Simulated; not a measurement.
# Quasiparticle gap of ZrS2 (2H monolayer), part 2 of 2

Aim: the quasiparticle gap of ZrS2 (2H monolayer), starting from PBEsol.

PBEsol, then G0W0 on it, plane waves, PAW. Known limits of the many-body steps: not at the basis limit; coarse mesh for a sheet; no spin-orbit coupling.

So far. Step 3 (Bands along the symmetry lines): The gap is indirect, with the least direct gap 0.23 eV higher.

**4. The quasiparticle correction**

Now the one-shot GW correction: screening in the RPA, then the self-energy of the levels asked for. This step takes PAW set soft_1 files.

This step: G0W0 on PBEsol, plane waves, PAW; PAW set soft_1.

The input, input.yaml:

```yaml
crystal:
  lattice:
    - [3.5252198876, 0.0, 0.0]
    - [-1.7626099438, 3.0529299766, 0.0]
    - [0.0, 0.0, 29.5]
  atoms:
    - { symbol: Zr, position: [0.3333333333, 0.6666666667, 0.5] }
    - { symbol: S, position: [0.6666666667, 0.3333333333, 0.5531178447] }
    - { symbol: S, position: [0.6666666667, 0.3333333333, 0.4468821553] }
  periodic: [true, true, false]
kpoints:
  mp_grid: { grid: [6, 6, 1] }
hamiltonian:
  xc: pbesol
  pseudopotentials: { kind: paw, paw: { folder: soft_1 }, xc_functional: pbe }
scf:
  occupations: { method: fixed }
  convergence: { dr2_threshold: 1.0e-10 }
gw:
  n_empty_bands: 615
  ecut_chi: 90.0
  qp_bands: [v2, c2]
  qp_kpoints: band_edges
  screening: { model: contour_deformation }
```

The run is started by

```console
$ dft run input.yaml --threads 4 --pin off --max-ram 17510MiB --backend cpu --events-out ev --progress --plain --runs-dir out
```

Numbers of over 12 decimals in the logs are rounded to 6 here.

Output:

```text
[...]
Crystal: 3 atoms, lattice volume = 317.486 Å³
Basis set: ecut = 420 eV, 6153 PW (Γ)
Bands: 16, of which v1, the nominal top of the filled ones, is band 12 counted from 1 (11 counted from 0)
Symmetry: 12 space group operations
[...]
k-points: 7 of 36 (time reversal used)
[...]
SCF iter   1: F=—  HF=-5903.358536 eV  |F-HF|=—  |Δ(HF+E_count)|=         —  Δρ=2.21e-2  dr2=2.48e0  ethr=3.10e-3  ⟨swp⟩=7.9  Hψ=806  notcnv=0  defer=7
[...]
SCF iter  13: F=-5902.588251 eV  HF=-5902.588251 eV  |F-HF|=1.73e-11  |Δ(HF+E_count)|=  3.82e-11  Δρ=1.74e-8  dr2=2.68e-12  ethr=1.00e-12  ⟨swp⟩=2.1  Hψ=226  notcnv=0
SCF 1 converged in 13 iterations: F = -5902.588251 eV  dr2 = 2.68e-12
[...]
G₀W₀ screening: q 1/7
[... further progress lines ...]
SCF converged after 13 iterations
Free energy (F): -5902.588251 eV
[...]
Internal energy: -5902.588251 eV  (E = F + TS)
E sigma→0 (E₀):  -5902.588251 eV
Fermi energy:    -6.896904 eV
[...]
--- Band table (eV; the first three rows and the last of 7) ---
  k-point 0: bands = [... 8 lower, -8.4084, -7.4148, -7.4148, -7.1996, -4.4538, -2.9824, -2.9824, -2.8582]
  k-point 1: bands = [... 8 lower, -8.3221, -8.1442, -7.8373, -6.9198, -5.0505, -2.9917, -2.9555, -2.9141]
  k-point 2: bands = [... 8 lower, -9.3453, -8.4692, -7.6413, -7.1455, -5.9149, -2.9256, -2.5736, -2.2460]
  k-point 6: bands = [... 8 lower, -9.4261, -9.2160, -8.3230, -7.4526, -5.2565, -3.7121, -1.6330, -1.5293]
--- G₀W₀: contour deformation, 7 samples at zero and on the imaginary axis and 2 off it, 36 q-points, 615 empty bands' worth ---
  eigenvalues of the whole cell's RPA ε∞ on this k-mesh (on a slab, of 1 + 4πα/V) = 1.1655, 2.7345, 2.7345; static W/v taken at q = 0 is 0.558059
  gw.qp_kpoints: band_edges: 7 of 7 stored k-points solved, in 1 pass; an edge of the gap read off the rows below is read off those points alone
  `?` marks the rows in doubt; gw_qp.tsv's column doubts and the gw_qp event give each row's grounds
    ik  band        ε_KS         Σx   Σc(E_QP)       V_xc       Z   E_QP_lin       E_QP  E_QP is
     0    11     -7.4148   -18.2333     1.6464   -16.1072  0.7043    -7.9062    -7.8945  root
     0    12     -7.1996   -16.9620     2.1681   -14.1049  0.6975    -7.9198    -7.8886  root
     0    13     -4.4538    -9.6992    -4.8249   -15.2413  0.6915    -3.6906    -3.7366  root
     0    14     -2.9824   -11.4849    -4.2614   -16.6018  0.7260    -2.0794    -2.1268  root
     1    11     -7.8373   -18.1801     1.8565   -15.8398  0.6927    -8.3372    -8.3212  root
     1    12     -6.9198   -17.5070     2.0176   -14.8297  0.7037    -7.6043    -7.5795  root
     1    13     -5.0505   -10.0284    -4.5511   -15.3176  0.7042    -4.2712    -4.3124  root
     1    14     -2.9917   -11.0185    -4.8203   -16.6805  0.7346    -2.0881    -2.1501  root
     2    11     -7.6413   -18.0727     1.8774   -15.6406  0.6949    -8.2136    -8.1959  root
     2    12     -7.1455   -17.7261     2.1189   -14.9706  0.6949    -7.8060    -7.7821  root
     2    13     -5.9149    -9.4191    -4.1322   -14.2602  0.7255    -5.1795    -5.2061  root
     2    14     -2.9256   -11.0696    -5.3595   -17.3399  0.7214    -1.9409    -2.0149  root
     3    11     -7.4201   -18.1520     1.9484   -15.6189  0.7013    -8.0253    -8.0048  root
     3    12     -7.2443   -17.9395     2.1664   -15.1542  0.6909    -7.8861    -7.8632  root
     3    13     -5.8750    -9.4961    -3.7632   -13.8797  0.7255    -5.2357    -5.2545  root
     3    14     -2.6535   -11.4719    -5.8658   -18.2830  0.7150    -1.5974    -1.7082  root ?
     4    11     -7.9819   -17.8302     1.9814   -15.2769  0.6864    -8.5579    -8.5537  root
     4    12     -6.8969   -17.9106     2.0407   -15.2277  0.7019    -7.5618    -7.5391  root
     4    13     -5.7354    -9.8428    -4.3284   -14.9265  0.7206    -4.9454    -4.9801  root
     4    14     -3.1075   -10.0975    -4.8959   -15.8257  0.7308    -2.2312    -2.2753  root
     5    11     -8.2111   -17.4259     2.1611   -14.6538  0.6945    -8.8264    -8.8221  root
     5    12     -7.2125   -18.0642     2.1552   -15.2921  0.6924    -7.8518    -7.8295  root
     5    13     -5.7569    -9.8516    -4.1992   -14.7728  0.7229    -5.0049    -5.0348  root
     5    14     -2.9177   -10.5892    -5.7185   -17.1928  0.7310    -1.9482    -2.0326  root
     6    11     -8.3230   -17.7580     2.5832   -14.5646  0.6639    -8.9606    -8.9331  root
     6    12     -7.4526   -18.2654     2.2426   -15.4354  0.6835    -8.0625    -8.0400  root
     6    13     -5.2565   -10.0752    -4.6029   -15.4336  0.7101    -4.4608    -4.5011  root
     6    14     -3.7121    -9.9085    -5.5825   -16.3912  0.7776    -2.7551    -2.8120  root
```

It took 8.5 min on 4 threads of Arm Neoverse V1, shared host; peak memory 6.8 GiB.

This step gave:

```yaml
bands_summed: 627
plane_waves_in_the_screening_matrix: 627
q_points_in_the_mesh: 36
g0w0_gap_on_the_mesh: 2.285 eV
k_of_the_valence_top: 0.1667, 0.1667, 0
k_of_the_conduction_bottom: 0, -0.5, 0
starting_gap_on_the_mesh: 0.9820 eV
z_at_the_valence_top: 0.7019
z_at_the_conduction_bottom: 0.7255
least_direct_g0w0_gap_on_the_computed_points: 2.559 eV
```

The gap on the mesh goes from 0.98 eV to 2.28 eV, a correction of +1.30 eV, though a band edge has moved to another state. The start differs from the 0.90 eV found before because this mesh misses an edge.

Limits: finite bands, cutoff and mesh; coarse mesh for a sheet; no spin-orbit coupling. v1 is the top filled band, c1 the lowest empty one. Levels before and after the correction, in eV, zero at the valence-band top of each column:

```
           conduction bottom  valence top
Kohn-Sham               0.98         0.00
     G0W0               2.28         0.00
```

```
                        level  occupation  energy (eV)
Kohn-Sham       (0 -0.5 0) v2           2       -0.523
Kohn-Sham       (0 -0.5 0) v1           2       -0.347
Kohn-Sham       (0 -0.5 0) c1           0        1.022
Kohn-Sham       (0 -0.5 0) c2           0        4.243
Kohn-Sham  (0.167 0.167 0) v2           2       -1.085
Kohn-Sham  (0.167 0.167 0) v1           2        0.000
Kohn-Sham  (0.167 0.167 0) c1           0        1.161
Kohn-Sham  (0.167 0.167 0) c2           0        3.789
     G0W0       (0 -0.5 0) v2           2       -0.466
     G0W0       (0 -0.5 0) v1           2       -0.324
     G0W0       (0 -0.5 0) c1           0        2.285
     G0W0       (0 -0.5 0) c2           0        5.831
     G0W0  (0.167 0.167 0) v2           2       -1.015
     G0W0  (0.167 0.167 0) v1           2        0.000
     G0W0  (0.167 0.167 0) c1           0        2.559
     G0W0  (0.167 0.167 0) c2           0        5.264
```

How the two edges are built up, in eV (the quasiparticle level is the starting level plus Σx plus Σc less Vxc):

```
 run               edge  start      Σx     Σc     Vxc     Z     QP
G0W0        valence top  -6.90  -17.91   2.04  -15.23  0.70  -7.54
G0W0  conduction bottom  -5.88   -9.50  -3.76  -13.88  0.73  -5.25
```

 Where G0W0 reorders the edges (G0W0), the two states listed lie further apart at the start than the starting gap.

**5. Spin-orbit coupling**

Spin-orbit coupling can split or shift the edges; a non-collinear run measures by how much.

This step: DFT, PBEsol with spin-orbit coupling, plane waves, PAW; PAW set soft_1.

The input, input.yaml:

```yaml
crystal:
  lattice:
    - [3.5252198876, 0.0, 0.0]
    - [-1.7626099438, 3.0529299766, 0.0]
    - [0.0, 0.0, 29.5]
  atoms:
    - { symbol: Zr, position: [0.3333333333, 0.6666666667, 0.5] }
    - { symbol: S, position: [0.6666666667, 0.3333333333, 0.5531178447] }
    - { symbol: S, position: [0.6666666667, 0.3333333333, 0.4468821553] }
  periodic: [true, true, false]
kpoints:
  mp_grid: { grid: [9, 9, 1] }
  band_path:
    path:
      - [0, 0, 0]
      - [0.5, 0, 0]
      - [0.3333333333333, 0.3333333333333, 0]
      - [0, 0, 0]
    npoints: 10
hamiltonian:
  xc: pbesol
  pseudopotentials: { kind: paw_fr, paw: { folder: soft_1 }, xc_functional: pbe }
scf:
  occupations: { method: fermi_dirac, width: 0.02 }
  n_extra_bands: 10
magnetization:
  noncollinear: true
  spin_orbit: true
output:
  eigenvalues: true
  forces: true
  stress: true
```

Output:

```text
[...]
non-collinear run that drives no moment, with spin-orbit: no starting moment large enough to seed its density (crystal.atoms[].spin), no starting occupations that ask for one, no magnetisation constraint and no magnetic field, so the semilocal B_xc is pinned to zero
Crystal: 3 atoms, lattice volume = 317.486 Å³
Basis set: ecut = 420 eV, 6153 PW (Γ), exchange–correlation on 48×48×400 points (8 copies of the dense FFT grid, shifted against one another)
Bands: 34, of which v1, the nominal top of the filled ones, is band 24 counted from 1 (23 counted from 0)
Symmetry: 12 space group operations + 12 with time reversal
[...]
k-points: 12 of 81 (time reversal used)
Projection manifold: j_resolved (fully-relativistic pseudo-atomic orbitals)
[...]
SCF iter   1: F=—  HF=-5904.209571 eV  |F-HF|=—  |Δ(HF+E_count)|=         —  Δρ=2.21e-2  dr2=2.49e0  dr2_m=0.00e0 (ungated)  ethr=3.10e-3  |M|=0.00e0 ∫|m|=0.00e0 μB  |m|>n=0.0e0 m-floor=0.0e0 τ_xc=0.0e0  β_m=0.30  ⟨swp⟩=12.8  Hψ=3373  notcnv=0
[...]
SCF iter   8: F=-5903.438188 eV  HF=-5903.438188 eV  |F-HF|=3.89e-8  |Δ(HF+E_count)|=   1.21e-6  Δρ=4.43e-6  dr2=6.05e-8  dr2_m=0.00e0 (ungated)  ethr=4.17e-10  |M|=0.00e0 ∫|m|=0.00e0 μB  |m|>n=0.0e0 m-floor=0.0e0 τ_xc=0.0e0  ⟨swp⟩=18.7  Hψ=3976  notcnv=0
SCF 1 converged in 8 iterations: F = -5903.438188 eV  dr2 = 6.05e-8
[...]
SCF converged after 8 iterations
Magnetization: |M| = 0.0000 μB,  M = (+0.0000, +0.0000, +0.0000) μB
Absolute magnetization: 0.0000 μB (∫|m|)
  site 0: m = (+0.0000, +0.0000, +0.0000) μB, |m| = 0.0000 μB  (R = 1.06 Å)
  site 1: m = (+0.0000, +0.0000, +0.0000) μB, |m| = 0.0000 μB  (R = 1.06 Å)
  site 2: m = (+0.0000, +0.0000, +0.0000) μB, |m| = 0.0000 μB  (R = 1.06 Å)
Free energy (F): -5903.438188 eV
[...]
Internal energy: -5903.438188 eV  (E = F + TS)
E sigma→0 (E₀):  -5903.438188 eV
Fermi energy:    -6.388565 eV
[...]
--- Forces (eV/Å), atoms counted from 1 ---
  atom   1  Zr     0.00000000    -0.00000000    -0.00000000
  atom   2  S      0.00000000    -0.00000000     0.00572188
  atom   3  S      0.00000000    -0.00000000    -0.00572188
  max |Σ_I F_I| component: 4.81e-16 eV/Å
--- 2D stress c σ (N/m, compression-positive) ---
       -0.022163       0.000000       0.000000
        0.000000      -0.022163       0.000000
        0.000000       0.000000       0.000000
  P = ½ c Tr σ = -0.0222 N/m
--- Band table (eV; the first three rows and the last of 12) ---
  k-point 0: bands = [... 20 lower, -7.3843, -7.3843, -7.1998, -7.1998, -4.4524, -4.4524, -3.0104, -3.0104, ... 6 higher]
  k-point 1: bands = [... 20 lower, -7.6248, -7.6248, -6.9372, -6.9372, -4.7272, -4.7272, -3.0381, -3.0381, ... 6 higher]
  k-point 2: bands = [... 20 lower, -7.9759, -7.9759, -6.9791, -6.9791, -5.4128, -5.4128, -3.0258, -3.0258, ... 6 higher]
  k-point 11: bands = [... 20 lower, -8.3480, -8.2978, -7.4580, -7.4482, -5.2974, -5.2128, -3.7124, -3.7097, ... 6 higher]
```

It took 25 s on 4 threads; peak memory 1.2 GiB; 98 s of CPU time.

Numbers from this step:

```
filled bands                    : 24
gap                             : 0.8895 eV
valence top at                  : k = (0.111, 0.111, 0.000)
conduction bottom at            : k = (0.400, 0.000, 0.000)
least direct gap                : 1.097 eV
cell height                     : 29.5 Å
thickness between outer atoms   : 3.134 Å
ionisation potential (top face) : 6.838 eV
electron affinity (top face)    : 5.949 eV
```

The gap stands −0.01 eV against PBEsol, no more than the change of mesh can make.

With spin-orbit coupling the PBEsol gap goes from 0.901 eV to 0.889 eV, a change no larger than that of the mesh.

**6. Summary of results**

| Item | Value |
| --- | --- |
| PBEsol gap | 0.90 eV, indirect |
| G0W0 gap on the mesh | 2.28 eV, from k = (0.167, 0.167, 0.000) to k = (0.000, -0.500, 0.000) |
| with the spin-orbit change | 2.28 eV |
| GW settings | 6×6×1 mesh, 615 empty bands, screening to 90 eV, PAW set soft_1 files |
| known limits | not at the basis limit; coarse mesh for a sheet |

The correction moves the gap on the mesh from 0.98 eV to 2.28 eV (+1.30 eV). The two states that bound the G0W0 gap shift by −0.64 and +0.62 eV on the run's own scale; in a sheet such absolute shifts are far from their band limit. G0W0 reorders the edges: its gap runs from (0.167, 0.167, 0.000) to (0.000, -0.500, 0.000), states that lie 1.02 eV apart in PBEsol. Like for like they move by +1.26 eV; the correction varies over the zone, so a rigid shift is only rough here. Z is 0.70 and 0.73 at the edges, as usual for well-defined quasiparticles. The GW step took 8.5 min, about 151 times the 3.4 s of the PBEsol step. Bands and cutoff are finite, so the gap is not at the basis limit. The miss can reach some tenths of an eV and take either sign; the mesh is an error of its own. The mesh in the plane is coarse for a sheet; gap and any exciton binding can still move on denser ones.

[Paths, hosts, dates, memory and timing lines, banners, echoed tables and standing remarks are left out of the program output.]

[Logs are printed without paths, hosts, clocks, repeated set-up lines and the standing remarks that a program may print on its own settings, such as how far it seeks lower states.]

[Runs of the session that timed out or met a known fault of the program may be left out.]

[Cells called generated may have been cut or substituted from an entry of the Crystallography Open Database or the Materials Project.]

[Hosts, paths, dates, database ids (printed as entryN), source tags and the programs' standing remarks are cut or masked in the printed files.]
